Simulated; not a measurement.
# Barriers and T(E) in SiC/MgB2, part 4 of 5

Aim: where the metal's Fermi level sits in the semiconductor's gap in SiC/MgB2, and what the stack passes. The semiconductor is SiC zinc blende(111), undoped, with its far face capped by hydrogen, and the metal is MgB2 AlB2(0001), in direct contact. After relaxation the nearest pair at the metal is Mg–Si at 3.01 Å, at a slant. The common net has a side of 3.097 Å, which strains the semiconductor by +0.0 % and the metal by +0.9 %, against typed lattice constants near PBE's. The first steps treat the bulk crystals alone.

PBE DFT, plane waves, PAW files (the session's first sound run).

So far. Step 4 (Relaxing the interfaces): The largest force component on a free atom ends at 0.021 eV/Å. At one or more of this run's solves the program warned of density in the dipole ramp over its bound, where dipole, forces and levels can be off. Step 5 (The contact's transmission, atomic planes in the …): The semiconductor's channels close between -0.50 and +0.95 eV. In the worse lead the potential repeats within 18 meV, which the program lets pass.

### 6. T(E) from the semiconductor into the metal, atomic planes in the barrier 10, gap between the electrodes 15.08 Å

Level of this step: PBE DFT, plane waves, PAW files; ballistic transmission by layer matching between semi-infinite leads.

System of this step: SiC/MgB2. The cell holds 53 atoms: 15 C, 15 Si, 8 Mg, 14 B and 1 H. Its edges and angles: a = 3.097 Å, b = 3.097 Å, c = 92.148 Å, α = 90.0°, β = 90.0°, γ = 120.0°. Regions: left electrode, 20 atoms (10 C and 10 Si); barrier, 10 atoms (5 C and 5 Si); right electrode, 22 atoms (8 Mg and 14 B). Vacuum lies along c.

More semiconductor under the metal, by copies of a relaxed pair of planes.

The input, input.yaml:

```yaml
crystal:
  lattice:
    - [3.097, 0.0, 0.0]
    - [-1.5485, 2.6820806755, 0.0]
    - [0.0, 0.0, 92.1478652379]
  atoms:
    - { symbol: C, position: [0.66666667, 0.33333333, 0.1638670626] }
    - { symbol: Si, position: [0.0, 0.0, 0.1707267911] }
    - { symbol: C, position: [0.0, 0.0, 0.1913085277] }
    - { symbol: Si, position: [0.33333333, 0.66666667, 0.1981682562] }
    - { symbol: C, position: [0.33333333, 0.66666667, 0.2187499928] }
    - { symbol: Si, position: [0.66666667, 0.33333333, 0.2256097213] }
    - { symbol: C, position: [0.66666667, 0.33333333, 0.246191458] }
    - { symbol: Si, position: [0.0, 0.0, 0.2530511865] }
    - { symbol: C, position: [0.0, 0.0, 0.2736329231] }
    - { symbol: Si, position: [0.33333333, 0.66666667, 0.2804926516] }
    - { symbol: C, position: [0.33333333, 0.66666667, 0.3010743882] }
    - { symbol: Si, position: [0.66666667, 0.33333333, 0.3079341167] }
    - { symbol: C, position: [0.66666667, 0.33333333, 0.3285158534] }
    - { symbol: Si, position: [0.0, 0.0, 0.3353755818] }
    - { symbol: C, position: [0.0, 0.0, 0.3559573185] }
    - { symbol: Si, position: [0.33333333, 0.66666667, 0.362817047] }
    - { symbol: C, position: [0.33333333, 0.66666667, 0.3833987836] }
    - { symbol: Si, position: [0.66666667, 0.33333333, 0.3902585121] }
    - { symbol: C, position: [0.66666667, 0.33333333, 0.4108290991] }
    - { symbol: Si, position: [0.0, 0.0, 0.4176938271] }
    - { symbol: C, position: [0.0, 0.0, 0.4382647247] }
    - { symbol: Si, position: [0.33333333, 0.66666667, 0.4451301919] }
    - { symbol: C, position: [0.33333333, 0.66666667, 0.465706802] }
    - { symbol: Si, position: [0.66666667, 0.33333333, 0.472552766] }
    - { symbol: C, position: [0.66666667, 0.33333333, 0.4931107433] }
    - { symbol: Si, position: [0.0, 0.0, 0.4999567073] }
    - { symbol: C, position: [0.0, 0.0, 0.5205146846] }
    - { symbol: Si, position: [0.33333333, 0.66666667, 0.5273606486] }
    - { symbol: C, position: [0.33333333, 0.66666667, 0.547918626] }
    - { symbol: Si, position: [0.66666667, 0.33333333, 0.5550862814] }
    - { symbol: Mg, position: [0.0, 0.0, 0.5813507054] }
    - { symbol: B, position: [0.33333333, 0.66666667, 0.6002879979] }
    - { symbol: B, position: [0.66666667, 0.33333333, 0.6004095582] }
    - { symbol: Mg, position: [0.0, 0.0, 0.6192794058] }
    - { symbol: B, position: [0.33333333, 0.66666667, 0.6383453114] }
    - { symbol: B, position: [0.66666667, 0.33333333, 0.6383453114] }
    - { symbol: Mg, position: [0.0, 0.0, 0.657411217] }
    - { symbol: B, position: [0.33333333, 0.66666667, 0.6764771226] }
    - { symbol: B, position: [0.66666667, 0.33333333, 0.6764771226] }
    - { symbol: Mg, position: [0.0, 0.0, 0.6955430282] }
    - { symbol: B, position: [0.33333333, 0.66666667, 0.7146089338] }
    - { symbol: B, position: [0.66666667, 0.33333333, 0.7146089338] }
    - { symbol: Mg, position: [0.0, 0.0, 0.7336748394] }
    - { symbol: B, position: [0.33333333, 0.66666667, 0.752740745] }
    - { symbol: B, position: [0.66666667, 0.33333333, 0.752740745] }
    - { symbol: Mg, position: [0.0, 0.0, 0.7718066507] }
    - { symbol: B, position: [0.33333333, 0.66666667, 0.7908725563] }
    - { symbol: B, position: [0.66666667, 0.33333333, 0.7908725563] }
    - { symbol: Mg, position: [0.0, 0.0, 0.8099384619] }
    - { symbol: B, position: [0.33333333, 0.66666667, 0.8290043675] }
    - { symbol: B, position: [0.66666667, 0.33333333, 0.8290043675] }
    - { symbol: Mg, position: [0.0, 0.0, 0.8480702731] }
    - { symbol: H, position: [0.66666667, 0.33333333, 0.1519297269] }
kpoints:
  mp_grid: { grid: [12, 12, 1] }
scf:
  occupations: { method: fermi_dirac, width: 0.1 }
  max_iter: 150
hamiltonian:
  xc: pbe
efield:
  axis: 3
  dipole_correction: true
output:
  transmission:
    kmesh: [18, 18]
    e_range: [-2.5, 2.5]
    de: 0.05
    leads: [[8, 10], [40, 43]]
  dos: { projected: true, e_range: [-6, 5], de: 0.05 }
  write_potential: true
  write_density: true
  volumetric_format: npy
```

On the command line:

```
> dft run input.yaml --threads 4 --pin off --max-ram 12288MiB --backend cpu --events-out ev --progress --plain --runs-dir out
```

Numbers of over 12 decimals in the logs are rounded to 6 here.

Log:

```text
[...]
Crystal: 53 atoms, lattice volume = 765.417 Å³
Basis set: ecut = 420 eV, 14887 PW (Γ)
Bands: 175, of which v1, the nominal top of the filled ones, is band 122 counted from 1 (121 counted from 0)
Symmetry: 6 space group operations
[...]
k-points: 19 of 144 (time reversal used)
[...]
SCF iter   1: F=—  HF=-30898.508898 eV  |F-HF|=—  |Δ(HF+E_count)|=         —  Δρ=2.81e-3  dr2=3.48e0  ethr=1.77e-3  p=-0.079 e·Å  D=-1.88e-2 V/Å  ΔV_dip=1.73 eV  dr2_dipole=1.06e0  V_vac-E_F(+/−)=3.72/1.99 eV  ⟨swp⟩=8.5  Hψ=17988  notcnv=0  defer=412
[...]
SCF iter  25: F=-30898.406340 eV  HF=-30898.406340 eV  |F-HF|=1.55e-8  |Δ(HF+E_count)|=   4.11e-9  Δρ=7.90e-7  dr2=1.75e-8  ethr=4.12e-11  p=-0.026 e·Å  D=-6.15e-3 V/Å  ΔV_dip=0.57 eV  dr2_dipole=3.71e-10  V_vac-E_F(+/−)=4.25/3.68 eV  ⟨swp⟩=24.5  Hψ=18942  notcnv=0
SCF 1 converged in 25 iterations: F = -30898.406340 eV  dr2 = 1.75e-8
[...]
transmission: 222 of 2183 steps passed
transmission: 438 of 2183 steps passed
[...]
transmission: 2183 of 2183 steps passed
[...]
SCF converged after 25 iterations
Free energy (F): -30898.406340 eV
[...]
Internal energy: -30898.217373 eV  (E = F + TS)
E sigma→0 (E₀):  -30898.311857 eV
Entropy (-TS):   -0.188967 eV (-3.565 meV/atom)
Fermi energy:    5.501041 eV
Dipole field:    D = -0.006132 V/Å  (p = -0.025939 e·Å, saw-weighted, corrected)
Work function:   Φ+ = 4.2467 eV   Φ− = 3.6816 eV
[...]
--- Band table (eV; the first three rows and the last of 19) ---
  k-point 0: bands = [... 118 lower, 6.1714, 6.1714, 6.2233, 6.2233, 7.5949, 8.2037, 8.4588, 8.8192, ... 49 higher]
  k-point 1: bands = [... 118 lower, 5.7126, 5.8042, 5.8800, 5.9304, 7.6953, 8.2995, 8.5832, 8.9187, ... 49 higher]
  k-point 2: bands = [... 118 lower, 5.0834, 5.1708, 5.2424, 5.2900, 7.9955, 8.5663, 8.9376, 9.1926, ... 49 higher]
  k-point 18: bands = [... 118 lower, 4.3266, 4.6687, 4.9078, 5.1956, 5.6104, 5.8008, 6.3560, 6.4812, ... 49 higher]
--- Transmission ---
  basis      : 73 plane waves across, 59 finite elements along
  points     : 37, standing for a mesh of 18 x 18
[...]
channels       : 0.000000e0 a spin
[...]
slowest decay  : 0.1547 /Å at (0.0000, 0.0000)
[...]
channels       : 7.901235e-1 a spin
[...]
slowest decay  : 0.1123 /Å at (0.3333, 0.1111)
  junction   : crystal 0 to crystal 1, 34.07 to 64.40 Å
    transmission   : 0.000000e0 a spin
[...]
```

Wall time 3.8 min (4 threads of Intel Xeon Platinum 8488C (Sapphire Rapids), shared host); peak memory 4.5 GiB; 15 min of CPU time.

This step gave:

| Item | Value |
| --- | --- |
| free energy | -30898.4063 eV |
| Fermi energy | 5.501 eV |
| potential step in the lower lead | 11.1 meV |
| work function, upper face | 4.247 eV |
| work function, lower face | 3.682 eV |
| dipole moment | -0.02594 e·Å |
| dipole field | -0.006132 V/Å |

One spin. Transmission, zone mean against energy, zero at the Fermi level:

| energy (eV) | transmission, zone mean |
| --- | --- |
| -2.400 | 0.329 |
| -2.200 | 0.294 |
| -2.000 | 0.250 |
| -1.800 | 0.211 |
| -1.600 | 0.150 |
| -1.400 | 0.0831 |
| -1.200 | 0.0253 |
| -1.000 | 0.00102 |
| -0.800 | 1.3e-4 |
| -0.600 | 0.00589 |
| -0.400 | 0 |
| -0.200 | 0 |
| 0.000 | 0 |
| 0.200 | 0 |
| 0.400 | 0 |
| 0.600 | 0 |
| 0.800 | 0 |
| 1.000 | 1.9e-4 |
| 1.200 | 0.0137 |
| 1.400 | 0.0596 |
| 1.600 | 0.120 |
| 1.800 | 0.166 |
| 2.000 | 0.245 |
| 2.200 | 0.259 |
| 2.250 | 0.274 |
| 2.400 | 0.265 |

One spin. The open channels, zone mean by energy, zero at the Fermi level:

| energy (eV) | lower lead | upper lead |
| --- | --- | --- |
| -2.400 | 1.67 | 0.935 |
| -2.200 | 1.58 | 0.991 |
| -2.000 | 1.52 | 0.926 |
| -1.800 | 1.35 | 0.948 |
| -1.600 | 1.17 | 0.873 |
| -1.400 | 0.898 | 0.836 |
| -1.200 | 0.620 | 0.827 |
| -1.000 | 0.472 | 0.827 |
| -0.800 | 0.324 | 0.846 |
| -0.600 | 0.157 | 0.790 |
| -0.400 | 0 | 0.772 |
| -0.200 | 0 | 0.827 |
| 0.000 | 0 | 0.790 |
| 0.200 | 0 | 0.753 |
| 0.400 | 0 | 0.657 |
| 0.600 | 0 | 0.657 |
| 0.800 | 0 | 0.596 |
| 1.000 | 0.00926 | 0.596 |
| 1.200 | 0.0648 | 0.577 |
| 1.400 | 0.120 | 0.596 |
| 1.600 | 0.139 | 0.633 |
| 1.800 | 0.176 | 0.633 |
| 2.000 | 0.306 | 0.716 |
| 2.200 | 0.306 | 0.753 |
| 2.400 | 0.361 | 0.809 |

Projected DOS an atom over height of the atomic layer and energy from the Fermi level. Layers: H C Si C Si C Si C Si C Si C Si C Si C Si C Si C Si C Si C Si C Si C Si C Si Mg B2 Mg B2 Mg B2 Mg B2 Mg B2 Mg B2 Mg B2 Mg; projections on atoms miss part of the total, and the computed bands can run out at the top of the range; a column is the mean of 3 neighbouring layers, the last of those left over.

Ten even steps from '_' (0.000 states/eV) to '@' (0.644 states/eV), each cell a mean:
```
====++==++==++==++==--::::::::..
--==++==++========----::::::::..
::::--::::::::::::::--........--
::::::..::..::..::::::..........
__..................::..........
__..................--..........
__________________..::....__..--
____________________..__..__..::
____________________..__..__..::
____________________::..--..--**
__________________..--::--::--==
......::..::..::..++##::==::====
--++--++--**==**--++==::==::==::
==@@**@@**@@**@@**##==--++::++--
++@@**@@**@@**%%##%%++--**--**..
++@@##@@##@@##@@##%%==::++::++..
++@@##@@##@@##@@##@@==::==::++..
==@@**%%**%%**%%**%%==::==::==..
++**++**++**++**++**==::==::==..
++++++**++**++++==**==::--::==..
**++==++==++==++++++--..::..--__
::----==--==--==----::..--..--__
```
Columns: height of the atomic layer (Å) from 14.9 to 78.2 (not evenly spaced); rows upwards: energy from the Fermi level (eV) from -6 to 5.

The semiconductor's channels close between -0.50 and +0.90 eV. In the worse lead the potential repeats within 18 meV, which the program lets pass.

### 7. T(E) from the semiconductor into the metal, atomic planes in the barrier 14, gap between the electrodes 20.13 Å

System of this step: SiC/MgB2. The cell holds 57 atoms: 17 C, 17 Si, 8 Mg, 14 B and 1 H. Its edges and angles: a = 3.097 Å, b = 3.097 Å, c = 97.198 Å, α = 90.0°, β = 90.0°, γ = 120.0°. Regions: left electrode, 20 atoms (10 C and 10 Si); barrier, 14 atoms (7 C and 7 Si); right electrode, 22 atoms (8 Mg and 14 B). Vacuum lies along c.

More semiconductor under the metal, by copies of a relaxed pair of planes.

The input, input.yaml:

```yaml
crystal:
  lattice:
    - [3.097, 0.0, 0.0]
    - [-1.5485, 2.6820806755, 0.0]
    - [0.0, 0.0, 97.1982946207]
  atoms:
    - { symbol: C, position: [0.66666667, 0.33333333, 0.1553525199] }
    - { symbol: Si, position: [0.0, 0.0, 0.1618558165] }
    - { symbol: C, position: [0.0, 0.0, 0.1813681248] }
    - { symbol: Si, position: [0.33333333, 0.66666667, 0.1878714214] }
    - { symbol: C, position: [0.33333333, 0.66666667, 0.2073837297] }
    - { symbol: Si, position: [0.66666667, 0.33333333, 0.2138870263] }
    - { symbol: C, position: [0.66666667, 0.33333333, 0.2333993346] }
    - { symbol: Si, position: [0.0, 0.0, 0.2399026312] }
    - { symbol: C, position: [0.0, 0.0, 0.2594149395] }
    - { symbol: Si, position: [0.33333333, 0.66666667, 0.2659182361] }
    - { symbol: C, position: [0.33333333, 0.66666667, 0.2854305445] }
    - { symbol: Si, position: [0.66666667, 0.33333333, 0.291933841] }
    - { symbol: C, position: [0.66666667, 0.33333333, 0.3114461494] }
    - { symbol: Si, position: [0.0, 0.0, 0.3179494459] }
    - { symbol: C, position: [0.0, 0.0, 0.3374617543] }
    - { symbol: Si, position: [0.33333333, 0.66666667, 0.3439650508] }
    - { symbol: C, position: [0.33333333, 0.66666667, 0.3634773592] }
    - { symbol: Si, position: [0.66666667, 0.33333333, 0.3699806557] }
    - { symbol: C, position: [0.66666667, 0.33333333, 0.3894823937] }
    - { symbol: Si, position: [0.0, 0.0, 0.3959904301] }
    - { symbol: C, position: [0.0, 0.0, 0.4154924626] }
    - { symbol: Si, position: [0.33333333, 0.66666667, 0.4220011997] }
    - { symbol: C, position: [0.33333333, 0.66666667, 0.4415086478] }
    - { symbol: Si, position: [0.66666667, 0.33333333, 0.4479988951] }
    - { symbol: C, position: [0.66666667, 0.33333333, 0.4674886787] }
    - { symbol: Si, position: [0.0, 0.0, 0.473978926] }
    - { symbol: C, position: [0.0, 0.0, 0.4934687095] }
    - { symbol: Si, position: [0.33333333, 0.66666667, 0.4999589568] }
    - { symbol: C, position: [0.33333333, 0.66666667, 0.5194487404] }
    - { symbol: Si, position: [0.66666667, 0.33333333, 0.5259389876] }
    - { symbol: C, position: [0.66666667, 0.33333333, 0.5454287712] }
    - { symbol: Si, position: [0.0, 0.0, 0.5519190185] }
    - { symbol: C, position: [0.0, 0.0, 0.571408802] }
    - { symbol: Si, position: [0.33333333, 0.66666667, 0.5782040257] }
    - { symbol: Mg, position: [0.66666667, 0.33333333, 0.6031037485] }
    - { symbol: B, position: [0.0, 0.0, 0.6210570582] }
    - { symbol: B, position: [0.33333333, 0.66666667, 0.6211723022] }
    - { symbol: Mg, position: [0.66666667, 0.33333333, 0.6390616713] }
    - { symbol: B, position: [0.0, 0.0, 0.6571369113] }
    - { symbol: B, position: [0.33333333, 0.66666667, 0.6571369113] }
    - { symbol: Mg, position: [0.66666667, 0.33333333, 0.6752121513] }
    - { symbol: B, position: [0.0, 0.0, 0.6932873913] }
    - { symbol: B, position: [0.33333333, 0.66666667, 0.6932873913] }
    - { symbol: Mg, position: [0.66666667, 0.33333333, 0.7113626312] }
    - { symbol: B, position: [0.0, 0.0, 0.7294378712] }
    - { symbol: B, position: [0.33333333, 0.66666667, 0.7294378712] }
    - { symbol: Mg, position: [0.66666667, 0.33333333, 0.7475131112] }
    - { symbol: B, position: [0.0, 0.0, 0.7655883512] }
    - { symbol: B, position: [0.33333333, 0.66666667, 0.7655883512] }
    - { symbol: Mg, position: [0.66666667, 0.33333333, 0.7836635912] }
    - { symbol: B, position: [0.0, 0.0, 0.8017388311] }
    - { symbol: B, position: [0.33333333, 0.66666667, 0.8017388311] }
    - { symbol: Mg, position: [0.66666667, 0.33333333, 0.8198140711] }
    - { symbol: B, position: [0.0, 0.0, 0.8378893111] }
    - { symbol: B, position: [0.33333333, 0.66666667, 0.8378893111] }
    - { symbol: Mg, position: [0.66666667, 0.33333333, 0.8559645511] }
    - { symbol: H, position: [0.66666667, 0.33333333, 0.1440354489] }
kpoints:
  mp_grid: { grid: [12, 12, 1] }
scf:
  occupations: { method: fermi_dirac, width: 0.1 }
  max_iter: 150
hamiltonian:
  xc: pbe
efield:
  axis: 3
  dipole_correction: true
output:
  transmission:
    kmesh: [18, 18]
    e_range: [-2.5, 2.5]
    de: 0.05
    leads: [[8, 10], [44, 47]]
  dos: { projected: true, e_range: [-6, 5], de: 0.05 }
  write_potential: true
  write_density: true
  volumetric_format: npy
```

Log:

```text
[...]
Crystal: 57 atoms, lattice volume = 807.368 Å³
Basis set: ecut = 420 eV, 15709 PW (Γ)
Bands: 187, of which v1, the nominal top of the filled ones, is band 130 counted from 1 (129 counted from 0)
Symmetry: 6 space group operations
[...]
k-points: 19 of 144 (time reversal used)
[...]
points     : 37, standing for a mesh of 18 x 18
[...]
channels       : 0.000000e0 a spin
[...]
slowest decay  : 0.1558 /Å at (0.0000, 0.0000)
[...]
channels       : 7.901235e-1 a spin
[...]
slowest decay  : 0.1123 /Å at (0.3333, 0.1111)
  junction   : crystal 0 to crystal 1, 36.59 to 69.45 Å
    transmission   : 0.000000e0 a spin
[...]
[key lines of the parts left out:]
SCF converged after 16 iterations
Free energy (F): -32672.726654 eV
Fermi energy:    5.730586 eV
Dipole field:    D = -0.006042 V/Å  (p = -0.026959 e·Å, saw-weighted, corrected)
Work function:   Φ+ = 4.2512 eV   Φ− = 3.6640 eV
```

Elapsed: 4.4 min, on 4 threads; peak memory 5 GiB.

The semiconductor's channels close between -0.50 and +0.90 eV. In the worse lead the potential repeats within 18 meV, which the program lets pass.

### 8. Comparing the runs

Times are for 4 threads of Intel Xeon Platinum 8488C (Sapphire Rapids), shared host. The runs compared:

| no. | gap between the electrodes (Å) | potential step in the lower lead (meV) | time | memory (GiB) |
| --- | --- | --- | --- | --- |
| 1 | 10.03 | 12.3 | 2.8 min | 4.0 |
| 2 | 15.08 | 11.1 | 3.8 min | 4.5 |
| 3 | 20.13 | 9.8 | 4.4 min | 5.0 |

The runs together. The transmission, zone mean by energy, zero at the Fermi level:

| energy (eV) | 10.03 | 15.08 | 20.13 |
| --- | --- | --- | --- |
| -2.400 | 0.329 | 0.329 | 0.328 |
| -2.200 | 0.294 | 0.294 | 0.295 |
| -2.000 | 0.249 | 0.250 | 0.254 |
| -1.800 | 0.210 | 0.211 | 0.212 |
| -1.600 | 0.148 | 0.150 | 0.150 |
| -1.400 | 0.0819 | 0.0831 | 0.0842 |
| -1.200 | 0.0249 | 0.0253 | 0.0259 |
| -1.000 | 0.00116 | 0.00102 | 0.00104 |
| -0.800 | 1.4e-4 | 1.3e-4 | 7.7e-5 |
| -0.600 | 0.00504 | 0.00589 | 0 |
| -0.400 | 0 | 0 | 0 |
| -0.200 | 0 | 0 | 0 |
| 0.000 | 0 | 0 | 0 |
| 0.200 | 0 | 0 | 0 |
| 0.400 | 0 | 0 | 0 |
| 0.600 | 0 | 0 | 0 |
| 0.800 | 0 | 0 | 0 |
| 1.000 | 1.8e-4 | 1.9e-4 | 1.9e-4 |
| 1.200 | 0.0135 | 0.0137 | 0.0136 |
| 1.400 | 0.0590 | 0.0596 | 0.0598 |
| 1.600 | 0.120 | 0.120 | 0.120 |
| 1.800 | 0.166 | 0.166 | 0.166 |
| 2.000 | 0.234 | 0.245 | 0.248 |
| 2.200 | 0.259 | 0.259 | 0.259 |
| 2.250 | 0.272 | 0.274 | 0.275 |
| 2.300 | 0.272 | 0.273 | 0.273 |
| 2.400 | 0.264 | 0.265 | 0.265 |

[end of part 4 of 5]

[Logs are printed without paths, hosts, clocks, repeated set-up lines and the standing remarks that a program may print on its own settings, such as how far it seeks lower states.]

[Hosts, paths, dates, database ids (printed as entryN), source tags and the programs' standing remarks are cut or masked in the printed files.]
